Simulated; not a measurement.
In doubt: one-shot GW on d or f shells is unsure, so the values of those runs are not to be relied on.

G0W0 rungs for NiS2 (pentagonal sheet).

The cell holds 6 atoms: 2 Ni and 4 S. Its edges and angles: a = 5.219 Å, b = 5.330 Å, c = 25.500 Å, α = 90.0°, β = 90.0°, γ = 90.0°. Vacuum lies along c.

```xyz
6
Lattice="5.2195 0.0000 0.0000 0.0000 5.3296 0.0000 0.0000 0.0000 25.5000" Properties=species:S:1:pos:R:3
Ni    0.0000    0.0000   12.7500
Ni    2.6097    2.6648   12.7500
S     0.6126    2.0018   12.1749
S     4.6068    3.3278   13.3251
S     1.9971    4.6666   12.1749
S     3.2223    0.6630   13.3251
```

The structure was relaxed with PBE. The runs that relaxed it are not among those shown. PAW set soft_2, made with PBE.

Runs so far (start PBE, default PAW files, 4×4×1 mesh). Times are wall times on 8 threads of Intel Xeon 6975P-C (Granite Rapids), shared host, good to a factor of about two.

```csv
bands summed,cutoff (eV),gap on the mesh (eV),time
168,19.5,2.512,25 s
422,39,2.154,1.8 min
874,65,1.928,4.3 min
```

Q: What should the next rung give, with 1580 bands and screening to 97.5 eV, and where is the limit?

The error falls about as one over the bands when the cutoff rises with them. A line through the two highest rungs given predicts 1.834 eV; the run gave 1.802 eV, a miss of 0.031 eV, so the law holds only roughly here. The two highest rungs put the limit near 1.647 eV, the pair below near 1.717 eV; their difference is a rough measure of what is unsettled in bands and cutoff; the mesh is a separate error.

Gaps are over the mesh's points; an edge off the mesh would be missed. Limits: not at the basis limit; coarse mesh for a sheet; no spin polarisation; d states lean on the start.

[Paths, hosts, dates, memory and timing lines, banners, echoed tables and standing remarks are left out of the program output.]

[Logs are printed without paths, hosts, clocks, repeated set-up lines and the standing remarks that a program may print on its own settings, such as how far it seeks lower states.]

[Runs of the session that timed out or met a known fault of the program may be left out.]

[Cells called generated may have been cut or substituted from an entry of the Crystallography Open Database or the Materials Project.]

[Hosts, paths, dates, database ids (printed as entryN), source tags and the programs' standing remarks are cut or masked in the printed files.]
